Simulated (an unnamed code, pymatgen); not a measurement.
# From a powder pattern to the unit cell

A single-phase powder gives the lines below with Cu Kα (mean) X-rays, λ = 1.54184 Å. Its formula is Li3Cr.

Simulated with pymatgen: kinematic powder X-ray diffraction, neutral independent atoms without anomalous dispersion, Lorentz-polarisation factor of an unpolarised beam without monochromator; no thermal factor. Listed are lines of intensity 2 or more between 5° and 150°.

```
 2θ (°)   d (Å)      I
 21.398  4.1526  100.0
 30.442  2.9363   80.5
 37.513  2.3975   59.4
 43.591  2.0763   28.3
 49.054  1.8571   37.5
 54.096  1.6953   26.9
 63.348  1.4682   16.8
 67.689  1.3842   15.7
 71.898  1.3132   10.3
 76.009  1.2521   18.5
 80.047  1.1988    5.3
 84.035  1.1517    6.6
 87.995  1.1098   11.8
 95.904  1.0382    2.6
 99.892  1.0072    9.4
103.930  0.9788    6.8
108.039  0.9527    9.0
112.246  0.9286    8.9
116.584  0.9062    9.0
121.094  0.8853    4.7
130.867  0.8476   10.4
136.322  0.8305    7.2
142.388  0.8144   19.9
149.440  0.7992   21.3
```

**Task.** Index the lines, give the cell and say what the absences tell of the space group.

Take 1/d² = (2 sin θ/λ)² for each line. The values are whole multiples N of one number, 0.057990 Å⁻², so the metric is cubic with N = h² + k² + l².

| 2θ (°) | 1/d² (Å⁻²) | N | hkl | a = d√N (Å) |
| --- | --- | --- | --- | --- |
| 21.398 | 0.05799 | 1 | 100 | 4.1526 |
| 30.442 | 0.11598 | 2 | 110 | 4.1526 |
| 37.513 | 0.17397 | 3 | 111 | 4.1527 |
| 43.591 | 0.23196 | 4 | 200 | 4.1526 |
| 49.054 | 0.28996 | 5 | 210 | 4.1526 |
| 54.096 | 0.34794 | 6 | 211 | 4.1526 |
| 63.348 | 0.46392 | 8 | 220 | 4.1526 |
| 67.689 | 0.52191 | 9 | 221, 300 | 4.1526 |
| 71.898 | 0.57990 | 10 | 310 | 4.1526 |
| 76.009 | 0.63790 | 11 | 311 | 4.1526 |
| 80.047 | 0.69589 | 12 | 222 | 4.1526 |
| 84.035 | 0.75387 | 13 | 320 | 4.1526 |
| 87.995 | 0.81187 | 14 | 321 | 4.1526 |
| 95.904 | 0.92784 | 16 | 400 | 4.1526 |
| 99.892 | 0.98583 | 17 | 322, 410 | 4.1526 |
| 103.930 | 1.04383 | 18 | 411, 330 | 4.1526 |
| 108.039 | 1.10182 | 19 | 331 | 4.1526 |
| 112.246 | 1.15980 | 20 | 420 | 4.1526 |

(The table shows the first 18 lines; the rest index alike.) Cell: a = 4.1526 Å; volume 71.6 Å³.

In the true structure no condition holds for general hkl: the lattice is primitive. The space group sets no further condition on zones or rows. Absences alone leave P23, Pm-3, P432, P-43m and Pm-3m; intensities must choose among them.

In the model, 1 formula unit of Li3Cr fills the cell, 17.9 Å³ a site, density 1.69 g/cm³.

The pattern was computed from this structure, Li₃Cr, Pm-3m (no. 221):

| site | atom | x | y | z |
| --- | --- | --- | --- | --- |
| 1a | Cr | 0 | 0 | 0 |
| 3c | Li | 1/2 | 1/2 | 0 |

A made-up structure: cell and coordinates come from a PBEsol relaxation of a made-up starting structure.

What the underlying runs cost (Li3Cr), all on 4 threads of Intel Xeon Platinum 8259CL at 2.50GHz (Skylake/Cascade Lake), shared host:

| program | run | level | atoms | k-mesh | cutoff | wall time |
| --- | --- | --- | --- | --- | --- | --- |
| pymatgen | X-ray powder pattern | – | – | – | – | 1.8 s |
| unnamed code | cell relaxation | PBEsol, spin-polarised | 4 | 7×7×7 | 420 eV | 12 s |

[Logs are printed without paths, hosts, clocks, repeated set-up lines and the standing remarks that a program may print on its own settings, such as how far it seeks lower states.]

[A formula made up here can match a known compound.]
